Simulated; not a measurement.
# Li2O (111) on Ti(0001): work function and capacitance

Aim: how a film of Li2O (111) changes the work function of Ti(0001), and how thick it looks to a field.

Main program and level: unnamed code; plane-wave DFT, PBEsol, built-in PAW.

### 1. Starting point

The cell holds 16 atoms: 16 Ti. Cell: a = 5.658 Å, b = 5.658 Å, c = 25.266 Å, α = 90.0°, β = 90.0°, γ = 120.0°. Vacuum lies along c.

### 2. The bare metal

The metal alone, strained to the film's lattice, gives the work function from which the change is counted. The dipole correction removes the false field that a one-sided slab makes across the periodic vacuum, so each face gets a flat vacuum level of its own.

input.yaml reads:

```yaml
crystal:
  lattice:
    - [5.6583213099, 0.0, 0.0]
    - [-2.8291606562, 4.9002499864, 0.0]
    - [0.0, 0.0, 25.2659984038]
  atoms:
    - { symbol: Ti, position: [0.16666667, 0.33333333, 0.3562099489] }
    - { symbol: Ti, position: [0.16666667, 0.83333333, 0.3562099489] }
    - { symbol: Ti, position: [0.66666667, 0.33333333, 0.3562099489] }
    - { symbol: Ti, position: [0.66666667, 0.83333333, 0.3562099489] }
    - { symbol: Ti, position: [0.0, 0.0, 0.452069983] }
    - { symbol: Ti, position: [0.0, 0.5, 0.452069983] }
    - { symbol: Ti, position: [0.5, 0.0, 0.452069983] }
    - { symbol: Ti, position: [0.5, 0.5, 0.452069983] }
    - { symbol: Ti, position: [0.16666667, 0.33333333, 0.547930017] }
    - { symbol: Ti, position: [0.16666667, 0.83333333, 0.547930017] }
    - { symbol: Ti, position: [0.66666667, 0.33333333, 0.547930017] }
    - { symbol: Ti, position: [0.66666667, 0.83333333, 0.547930017] }
    - { symbol: Ti, position: [0.0, 0.0, 0.6437900511] }
    - { symbol: Ti, position: [0.0, 0.5, 0.6437900511] }
    - { symbol: Ti, position: [0.5, 0.0, 0.6437900511] }
    - { symbol: Ti, position: [0.5, 0.5, 0.6437900511] }
kpoints:
  mp_grid: { grid: [6, 6, 1] }
hamiltonian:
  xc: pbesol
scf:
  occupations: { method: fermi_dirac, width: 0.1 }
  convergence: { dr2_threshold: 1.0e-09 }
efield:
  axis: 3
  dipole_correction: true
  ramp_position: 0.97
  ramp_width: 0.06
relax:
  f_tol: 0.01
  max_steps: 90
  constraints: [{ sites: [0, 1, 2, 3, 4, 5, 6, 7] }]
output:
  write_potential: true
  write_density: true
  volumetric_format: npy
```

Started as:

```
> dft run input.yaml --threads 4 --pin off --max-ram 12288MiB --backend cpu --events-out ev --progress --plain --runs-dir out
```

Numbers of over 12 decimals in the logs are rounded to 6 here.

What it wrote:

```text
Engine: dft, aarch64-unknown-linux-gnu
Pseudopotentials: kind: paw
Pseudopotential: Ti, paw, valence charge 12, recommended cutoff 420 eV (normal), Ti.paw
Functional definition: PBEsol
  exchange = pbesol_x
  correlation = pbesol_c
Crystal: 16 atoms, lattice volume = 700.555 Å³
Basis set: ecut = 420 eV, 13705 PW (Γ), exchange–correlation on 80×80×360 points (8 copies of the dense FFT grid, shifted against one another)
Bands: 116, of which v1, the nominal top of the filled ones, is band 96 counted from 1 (95 counted from 0)
Symmetry: 24 space group operations
k-points: 7 of 36 (time reversal used)
Non-local potential: Ti, projectors of the file, l = 0: 3, l = 1: 2, l = 2: 3, l = 3: 1
PAW form: soft (Blöchl's): semilocal exchange-correlation on the pseudo side does not see the compensation charge
PAW frozen core: Ti, regenerated for the run's functional, and the local potential with it (the file was generated under x = pbe(κ = 0.804, μ = 0.219515), c = pbe(β = 0.066725))
PAW one-centre angular grid: Ti, 590 points (default); XC on 64 Gauss nodes
Initial density: superposition of atomic densities (neutral atoms: chi_scale 0, normalization atom), corrected by the library's trained network
Initial wavefunctions: pseudopotential atomic-orbital guess
Functional: x = pbesol(κ = 0.804, μ = 0.123457), c = pbesol(β = 0.046)
SCF iter   1: F=—  HF=-39574.371732 eV  |F-HF|=—  |Δ(HF+E_count)|=         —  Δρ=9.89e-3  dr2=5.69e0  ethr=1.77e-3  p=-0.000 e·Å  D=-5.04e-14 V/Å  ΔV_dip=0.00 eV  dr2_dipole=7.44e-9  V_vac-E_F(+/−)=4.40/4.40 eV  ⟨swp⟩=8.9  Hψ=3806  notcnv=0
efield: sawtooth ramp at fractional position 0.9700 (set: `efield.ramp_position`, or a place that a band, a saddle search or an elastic batch's reference lends), width 0.0600; the density the first Hamiltonian is built on has a dipole p = -0.000 e·Å; the dipole correction subtracts the counter field D = -5.04e-14 V/Å, which shifts the + side's vacuum level by +0.00 eV against the − side's; the planar-averaged density in the ramp window peaks in size at 3.4e-5 e/Å³
preconditioner: auto → LDOS  [metal: Δε(μ)=0.002 eV  Ē_g=2.154 eV  σ=0.100 eV  W_gap=0.01  n_scr=106 (ndim 8)  ℏωp=11.2 eV  f_vac=0.545  D(μ)=32.74/eV (n_scr^D=304)  β→1.0]
SCF iter   2: F=—  HF=-39574.262545 eV  |F-HF|=—  |Δ(HF+E_count)|=   1.09e-1  Δρ=2.92e-3  dr2=8.15e-2  ethr=1.77e-3  p=-0.000 e·Å  D=-3.63e-5 V/Å  ΔV_dip=0.00 eV  dr2_dipole=1.15e-6  V_vac-E_F(+/−)=4.60/4.60 eV  ⟨swp⟩=2.1  Hψ=971  notcnv=0
SCF iter   3: F=—  HF=-39574.258247 eV  |F-HF|=—  |Δ(HF+E_count)|=   4.30e-3  Δρ=8.27e-4  dr2=5.56e-3  ethr=4.25e-5  p=-0.000 e·Å  D=-1.83e-6 V/Å  ΔV_dip=0.00 eV  dr2_dipole=3.63e-7  V_vac-E_F(+/−)=4.58/4.58 eV  ⟨swp⟩=4.1  Hψ=2074  notcnv=0
SCF iter   4: F=—  HF=-39574.257392 eV  |F-HF|=—  |Δ(HF+E_count)|=   8.55e-4  Δρ=1.74e-4  dr2=2.14e-4  ethr=2.90e-6  p=-0.000 e·Å  D=-4.85e-6 V/Å  ΔV_dip=0.00 eV  dr2_dipole=3.53e-10  V_vac-E_F(+/−)=4.60/4.60 eV  ⟨swp⟩=2.3  Hψ=1168  notcnv=0
SCF iter   5: F=—  HF=-39574.257464 eV  |F-HF|=—  |Δ(HF+E_count)|=   7.10e-5  Δρ=7.44e-5  dr2=5.52e-5  ethr=1.12e-7  p=0.000 e·Å  D=5.07e-6 V/Å  ΔV_dip=-0.00 eV  dr2_dipole=6.64e-8  V_vac-E_F(+/−)=4.60/4.60 eV  ⟨swp⟩=3.4  Hψ=1468  notcnv=0
SCF iter   6: F=—  HF=-39574.257368 eV  |F-HF|=—  |Δ(HF+E_count)|=   9.56e-5  Δρ=2.94e-5  dr2=6.99e-6  ethr=2.87e-8  p=0.000 e·Å  D=1.99e-6 V/Å  ΔV_dip=-0.00 eV  dr2_dipole=3.26e-10  V_vac-E_F(+/−)=4.60/4.60 eV  ⟨swp⟩=2.6  Hψ=1331  notcnv=0
SCF iter   7: F=—  HF=-39574.257483 eV  |F-HF|=—  |Δ(HF+E_count)|=   1.15e-4  Δρ=1.03e-5  dr2=8.84e-7  ethr=3.64e-9  p=0.000 e·Å  D=2.16e-6 V/Å  ΔV_dip=-0.00 eV  dr2_dipole=1.42e-9  V_vac-E_F(+/−)=4.60/4.60 eV  ⟨swp⟩=2.1  Hψ=1142  notcnv=0
SCF iter   8: F=—  HF=-39574.257484 eV  |F-HF|=—  |Δ(HF+E_count)|=   1.10e-6  Δρ=3.15e-6  dr2=8.12e-8  ethr=4.61e-10  p=0.000 e·Å  D=1.51e-6 V/Å  ΔV_dip=-0.00 eV  dr2_dipole=2.27e-10  V_vac-E_F(+/−)=4.60/4.60 eV  ⟨swp⟩=2.7  Hψ=1179  notcnv=0
SCF iter   9: F=—  HF=-39574.257485 eV  |F-HF|=—  |Δ(HF+E_count)|=   8.83e-8  Δρ=8.08e-7  dr2=8.85e-9  ethr=4.23e-11  p=0.000 e·Å  D=1.08e-6 V/Å  ΔV_dip=-0.00 eV  dr2_dipole=4.40e-10  V_vac-E_F(+/−)=4.60/4.60 eV  ⟨swp⟩=3.3  Hψ=1639  notcnv=0
SCF iter  10: F=—  HF=-39574.257485 eV  |F-HF|=—  |Δ(HF+E_count)|=   1.59e-8  Δρ=4.85e-7  dr2=3.11e-9  ethr=1.00e-12  p=0.000 e·Å  D=3.78e-7 V/Å  ΔV_dip=-0.00 eV  dr2_dipole=9.20e-11  V_vac-E_F(+/−)=4.60/4.60 eV  ⟨swp⟩=10.1  Hψ=5334  notcnv=0
SCF iter  11: F=-39574.257485 eV  HF=-39574.257485 eV  |F-HF|=1.48e-9  |Δ(HF+E_count)|=   3.19e-9  Δρ=1.62e-7  dr2=5.34e-10  ethr=1.00e-12  p=0.000 e·Å  D=2.60e-7 V/Å  ΔV_dip=-0.00 eV  dr2_dipole=7.48e-13  V_vac-E_F(+/−)=4.60/4.60 eV  ⟨swp⟩=7.4  Hψ=4868  notcnv=0
SCF 1 converged in 11 iterations: F = -39574.257485 eV  dr2 = 5.34e-10
  greatest PAW one-centre occupation: 0.999 electrons in one spin orbital (limit 2), on the Ti atom at site 7 (counted from 0), in its partial waves of l = 0
relax step   1: F+E_penalty+E_count = -39574.25748452 eV  Δ(F+E_penalty+E_count) = +0.000e0 eV  max|allowed force component| = 5.186e-1 eV/Å  Δτ_max = 0.0000 Å  (11 SCF iters, accepted)
Initial density: handed on by an earlier stage of this run
Initial wavefunctions: those handed on with the density
SCF iter   1: F=—  HF=-39575.030635 eV  |F-HF|=—  |Δ(HF+E_count)|=         —  Δρ=1.40e-2  dr2=1.01e1  ethr=3.10e-3  p=0.000 e·Å  D=3.84e-8 V/Å  ΔV_dip=-0.00 eV  dr2_dipole=1.06e-3  V_vac-E_F(+/−)=4.63/4.63 eV  ⟨swp⟩=5.7  Hψ=2031  notcnv=0
efield: sawtooth ramp at fractional position 0.9700 (set: `efield.ramp_position`, or a place that a band, a saddle search or an elastic batch's reference lends), width 0.0600; the density the first Hamiltonian is built on has a dipole p = 0.000 e·Å; the dipole correction subtracts the counter field D = 3.84e-8 V/Å, which shifts the + side's vacuum level by -0.00 eV against the − side's; the planar-averaged density in the ramp window peaks in size at 2.5e-6 e/Å³
preconditioner: auto → LDOS  [metal: Δε(μ)=0.015 eV  Ē_g=2.230 eV  σ=0.100 eV  W_gap=0.04  n_scr=106 (ndim 8)  ℏωp=11.2 eV  f_vac=0.555  D(μ)=31.07/eV (n_scr^D=292)  β→1.0]
SCF iter   2: F=—  HF=-39574.684834 eV  |F-HF|=—  |Δ(HF+E_count)|=   3.46e-1  Δρ=6.73e-3  dr2=1.56e0  ethr=3.10e-3  p=0.054 e·Å  D=1.39e-2 V/Å  ΔV_dip=-0.35 eV  dr2_dipole=1.72e-1  V_vac-E_F(+/−)=4.27/4.62 eV  ⟨swp⟩=2.1  Hψ=1294  notcnv=0
[...]
efield: sawtooth ramp at fractional position 0.9700 (set: `efield.ramp_position`, or a place that a band, a saddle search or an elastic batch's reference lends), width 0.0600; the density the first Hamiltonian is built on has a dipole p = -0.002 e·Å; the dipole correction subtracts the counter field D = -6.30e-4 V/Å, which shifts the + side's vacuum level by +0.02 eV against the − side's; the planar-averaged density in the ramp window peaks in size at 3.9e-6 e/Å³
preconditioner: auto → LDOS  [metal: Δε(μ)=0.008 eV  Ē_g=2.196 eV  σ=0.100 eV  W_gap=0.02  n_scr=106 (ndim 8)  ℏωp=11.2 eV  f_vac=0.553  D(μ)=31.39/eV (n_scr^D=292)  β→1.0]
SCF iter   2: F=—  HF=-39574.525495 eV  |F-HF|=—  |Δ(HF+E_count)|=   8.15e-2  Δρ=1.53e-3  dr2=6.01e-2  ethr=2.51e-3  p=-0.010 e·Å  D=-2.58e-3 V/Å  ΔV_dip=0.07 eV  dr2_dipole=2.62e-3  V_vac-E_F(+/−)=4.69/4.62 eV  ⟨swp⟩=1.0  Hψ=812  notcnv=0
SCF iter   3: F=—  HF=-39574.523439 eV  |F-HF|=—  |Δ(HF+E_count)|=   2.06e-3  Δρ=6.82e-4  dr2=7.87e-3  ethr=3.13e-5  p=-0.005 e·Å  D=-1.36e-3 V/Å  ΔV_dip=0.03 eV  dr2_dipole=4.67e-9  V_vac-E_F(+/−)=4.65/4.62 eV  ⟨swp⟩=2.1  Hψ=1054  notcnv=0
SCF iter   4: F=—  HF=-39574.522694 eV  |F-HF|=—  |Δ(HF+E_count)|=   7.45e-4  Δρ=1.48e-4  dr2=3.11e-4  ethr=4.10e-6  p=-0.004 e·Å  D=-1.10e-3 V/Å  ΔV_dip=0.03 eV  dr2_dipole=1.09e-6  V_vac-E_F(+/−)=4.65/4.62 eV  ⟨swp⟩=2.0  Hψ=1209  notcnv=0
SCF iter   5: F=—  HF=-39574.522708 eV  |F-HF|=—  |Δ(HF+E_count)|=   1.37e-5  Δρ=6.27e-5  dr2=1.06e-4  ethr=1.62e-7  p=-0.003 e·Å  D=-8.38e-4 V/Å  ΔV_dip=0.02 eV  dr2_dipole=9.10e-6  V_vac-E_F(+/−)=4.64/4.62 eV  ⟨swp⟩=3.4  Hψ=1613  notcnv=0
SCF iter   6: F=—  HF=-39574.522706 eV  |F-HF|=—  |Δ(HF+E_count)|=   1.52e-6  Δρ=2.87e-5  dr2=1.68e-5  ethr=5.50e-8  p=-0.002 e·Å  D=-6.35e-4 V/Å  ΔV_dip=0.02 eV  dr2_dipole=2.22e-7  V_vac-E_F(+/−)=4.63/4.62 eV  ⟨swp⟩=2.0  Hψ=1018  notcnv=0
SCF iter   7: F=—  HF=-39574.522778 eV  |F-HF|=—  |Δ(HF+E_count)|=   7.15e-5  Δρ=8.29e-6  dr2=1.08e-6  ethr=8.75e-9  p=-0.002 e·Å  D=-4.67e-4 V/Å  ΔV_dip=0.01 eV  dr2_dipole=5.33e-8  V_vac-E_F(+/−)=4.63/4.62 eV  ⟨swp⟩=2.4  Hψ=1207  notcnv=0
SCF iter   8: F=—  HF=-39574.522878 eV  |F-HF|=—  |Δ(HF+E_count)|=   1.01e-4  Δρ=3.81e-6  dr2=2.05e-7  ethr=5.60e-10  p=-0.002 e·Å  D=-4.02e-4 V/Å  ΔV_dip=0.01 eV  dr2_dipole=2.50e-12  V_vac-E_F(+/−)=4.63/4.62 eV  ⟨swp⟩=3.6  Hψ=1874  notcnv=0
SCF iter   9: F=—  HF=-39574.522879 eV  |F-HF|=—  |Δ(HF+E_count)|=   2.42e-7  Δρ=1.46e-6  dr2=2.22e-8  ethr=1.07e-10  p=-0.001 e·Å  D=-3.82e-4 V/Å  ΔV_dip=0.01 eV  dr2_dipole=6.50e-9  V_vac-E_F(+/−)=4.63/4.62 eV  ⟨swp⟩=2.9  Hψ=1596  notcnv=0
SCF iter  10: F=—  HF=-39574.522879 eV  |F-HF|=—  |Δ(HF+E_count)|=   3.71e-8  Δρ=3.67e-7  dr2=1.06e-9  ethr=1.16e-11  p=-0.001 e·Å  D=-3.77e-4 V/Å  ΔV_dip=0.01 eV  dr2_dipole=6.27e-12  V_vac-E_F(+/−)=4.63/4.62 eV  ⟨swp⟩=3.0  Hψ=1821  notcnv=0
SCF iter  11: F=-39574.522879 eV  HF=-39574.522879 eV  |F-HF|=1.13e-9  |Δ(HF+E_count)|=   2.70e-9  Δρ=1.35e-7  dr2=3.21e-10  ethr=1.00e-12  p=-0.001 e·Å  D=-3.76e-4 V/Å  ΔV_dip=0.01 eV  dr2_dipole=5.73e-11  V_vac-E_F(+/−)=4.63/4.62 eV  ⟨swp⟩=9.1  Hψ=4764  notcnv=0
SCF 4 converged in 11 iterations: F = -39574.522879 eV  dr2 = 3.21e-10
relax step   4: F+E_penalty+E_count = -39574.52287869 eV  Δ(F+E_penalty+E_count) = -1.090e-2 eV  max|allowed force component| = 7.496e-3 eV/Å  Δτ_max = 0.0442 Å  (11 SCF iters, accepted)
NSCF: frozen V_eff on 7 k-points
the band table was solved once a step of the walk had ended and its energy, with any forces and stress, was formed, with the checks that follow a solve (3591 applications of the Hamiltonian). They found nothing against the state; the energy, forces and stress were not computed again (output.eigenvalues in the input reference)
SCF converged after 11 iterations
Free energy (F): -39574.522879 eV
Harris-Foulkes:  -39574.522879 eV  (|F-HF|=1.13e-9)
Internal energy: -39573.512303 eV  (E = F + TS)
E sigma→0 (E₀):  -39574.017591 eV
Entropy (-TS):   -1.010575 eV (-63.161 meV/atom)
Fermi energy:    2.542150 eV
Dipole field:    D = -0.000381 V/Å  (p = -0.001475 e·Å, saw-weighted, corrected)
Work function:   Φ+ = 4.6253 eV   Φ− = 4.6157 eV
Levels:          The Fermi level and band energies are counted from a zero that moves with the ramp; work functions are not
--- Per-component energies (eV) ---
  E_band       = -4553.876620
  E_kinetic    = 4368.057528
  E_local      = -217271.041768  (includes V_loc(G=0)·N_el)
  E_nonlocal   = 160.736709
  E_hartree    = 106432.446955
  E_xc         = -1543.082458
  E_vxc        = -1938.648174  (∫ρ·V_xc dr)
  E_paw        = -16365.738587  (= ΣΔE_a)
  E_vpaw       = -2737.872836  (= ΣTr[D̂ρ^β])
  E_aug_tail   = 0.001925  (compensation charges beyond the density's cutoff)
  E_efield     = 0.000000  (sawtooth field / dipole correction)
  E_vefield    = -0.004550  (∫n·V_field dr)
  E_ewald      = 84642.877244
  E_core_change = 2.230149  (= ΣΔE_core)
  E_smearing   = -1.010575  (= −TS)
  E_closure    = 0.000000  (closes the sum)
  Σ components = -39574.522879   (vs F -39574.522879, Δ=0.00e0)
--- Forces (eV/Å), atoms counted from 1 ---
  atom   1  Ti     0.00000000    -0.00000000     0.52474424
  atom   2  Ti     0.00000000     0.00000000     0.52474424
  atom   3  Ti     0.00000000    -0.00000000     0.52474424
  atom   4  Ti     0.00000000    -0.00000000     0.52474424
  atom   5  Ti    -0.00000000    -0.00000000    -0.52266152
  atom   6  Ti    -0.00000000    -0.00000000    -0.52266152
  atom   7  Ti    -0.00000000     0.00000000    -0.52266152
  atom   8  Ti    -0.00000000    -0.00000000    -0.52266152
  atom   9  Ti     0.00000000     0.00000000     0.00541527
  atom  10  Ti     0.00000000     0.00000000     0.00541527
  atom  11  Ti     0.00000000     0.00000000     0.00541527
  atom  12  Ti     0.00000000     0.00000000     0.00541527
  atom  13  Ti    -0.00000000    -0.00000000    -0.00749570
  atom  14  Ti     0.00000000    -0.00000000    -0.00749570
  atom  15  Ti    -0.00000000    -0.00000000    -0.00749570
  atom  16  Ti    -0.00000000    -0.00000000    -0.00749570
  max |Σ_I F_I| component: 9.16e-6 eV/Å
--- Band table (eV; the first three rows and the last of 7) ---
  k-point 0: bands = [... 92 lower, 2.5496, 2.5496, 2.6468, 2.9013, 3.1928, 3.1928, 3.1928, 3.3419, ... 16 higher]
  k-point 1: bands = [... 92 lower, 2.5560, 2.5677, 2.5953, 2.7713, 2.9982, 2.9982, 3.0184, 3.1464, ... 16 higher]
  k-point 2: bands = [... 92 lower, 2.4815, 2.4815, 2.5936, 2.6040, 2.6040, 2.6703, 2.6714, 2.8317, ... 16 higher]
  k-point 6: bands = [... 92 lower, 2.1172, 2.1172, 2.1172, 2.2144, 2.2144, 2.2144, 2.5084, 2.5209, ... 16 higher]
--- Relaxed structure (4 steps of the walk, 3 accepted, 0 SCFs on fresh bases) ---
  F+E_penalty+E_count = -39574.52287869 eV   max|allowed force component| = 7.496e-3 eV/Å
  atoms:
    - { symbol: Ti, position: [0.166667, 0.333333, 0.356210] }
    - { symbol: Ti, position: [0.166667, 0.833333, 0.356210] }
    - { symbol: Ti, position: [0.666667, 0.333333, 0.356210] }
    - { symbol: Ti, position: [0.666667, 0.833333, 0.356210] }
    - { symbol: Ti, position: [-1.8070036345955176e-17, 1.0408341062655996e-17, 0.452070] }
    - { symbol: Ti, position: [0.0, 0.5, 0.452070] }
    - { symbol: Ti, position: [0.5, 1.0408341049731299e-17, 0.452070] }
    - { symbol: Ti, position: [0.5, 0.500000, 0.452070] }
    - { symbol: Ti, position: [0.166667, 0.333333, 0.547149] }
    - { symbol: Ti, position: [0.166667, 0.833333, 0.547149] }
    - { symbol: Ti, position: [0.666667, 0.333333, 0.547149] }
    - { symbol: Ti, position: [0.666667, 0.833333, 0.547149] }
    - { symbol: Ti, position: [-2.153017456507073e-17, 1.1273375617625984e-17, 0.634723] }
    - { symbol: Ti, position: [0.0, 0.5, 0.634723] }
    - { symbol: Ti, position: [0.5, 1.1273375605539164e-17, 0.634723] }
    - { symbol: Ti, position: [0.5, 0.500000, 0.634723] }
```

Elapsed: 79 s, on 4 threads of Arm Neoverse V1, shared host; peak memory 1.9 GiB; 5.2 min of CPU time.

The steps of the relaxation:

```
step  energy less that of the first step (eV)  largest force component (eV/Å)
   1                                   0.0000                          0.5186
   2                                  -0.2545                          0.1318
   3                                  -0.2530                          0.1335
   4                                  -0.2654                          0.0075
```

Relaxation step 3 was tried and not accepted.

The run keeps the 24 symmetry operations that it works with, so distortions that break them were not tested.

The atoms that moved most (Å):

```
atom     dx     dy      dz  length
Ti13  0.000  0.000  -0.229   0.229
Ti14  0.000  0.000  -0.229   0.229
Ti15  0.000  0.000  -0.229   0.229
Ti16  0.000  0.000  -0.229   0.229
 Ti9  0.000  0.000  -0.020   0.020
Ti10  0.000  0.000  -0.020   0.020
Ti11  0.000  0.000  -0.020   0.020
Ti12  0.000  0.000  -0.020   0.020
```

This step gave:

```yaml
energy_at_zero_smearing: -39574.0176 eV
work_function_upper_face: 4.625 eV
dipole_along_the_normal: -0.001475 e·Å
```

Running mean over 2.422 and then 2.667 Å of the planar mean; the ramp of the sawtooth is left out. Table of electron's electrostatic potential energy less the Fermi level by z:

```
z (Å)  electron's electrostatic potential energy less the Fermi level (eV)
  3.5                                                                 4.61
  4.0                                                                 4.61
  4.5                                                                 4.59
  5.0                                                                 4.55
  5.5                                                                 4.41
  6.0                                                                 4.02
  6.5                                                                 3.07
  7.0                                                                 1.46
  7.5                                                               -0.582
  8.0                                                                -2.68
  8.5                                                                -4.59
  9.0                                                                -6.03
  9.5                                                                -6.78
 10.0                                                                -6.99
 10.5                                                                -6.98
 11.0                                                                -6.99
 11.5                                                                -7.02
 12.0                                                                -7.05
 12.5                                                                -7.08
 13.0                                                                -7.16
 13.5                                                                -7.36
 14.0                                                                -7.58
 14.5                                                                -7.72
 15.0                                                                -7.75
 15.5                                                                -7.52
 16.0                                                                -6.64
 16.5                                                                -4.99
 17.0                                                                -2.91
 17.5                                                               -0.755
 18.0                                                                 1.32
 18.5                                                                 2.98
 19.0                                                                 3.98
 19.5                                                                 4.40
 20.0                                                                 4.55
 20.5                                                                 4.60
 21.0                                                                 4.62
 21.5                                                                 4.62
 22.0                                                                 4.62
```

The relaxation took 4 steps and lowered the energy by 0.27 eV; the largest force on the free atoms ends at 0.0075 eV/Å.

The work function of the upper face is 4.63 eV.

(Continued in part 2 of 5.)

[Logs are printed without paths, hosts, clocks, repeated set-up lines and the standing remarks that a program may print on its own settings, such as how far it seeks lower states.]

[Hosts, paths, dates, database ids (printed as entryN), source tags and the programs' standing remarks are cut or masked in the printed files.]

[Maps of the electrostatic potential energy from the program leave out the sawtooth potential of an applied field or a dipole correction, so their vacuum need not be flat; planar profiles and work functions include it.]
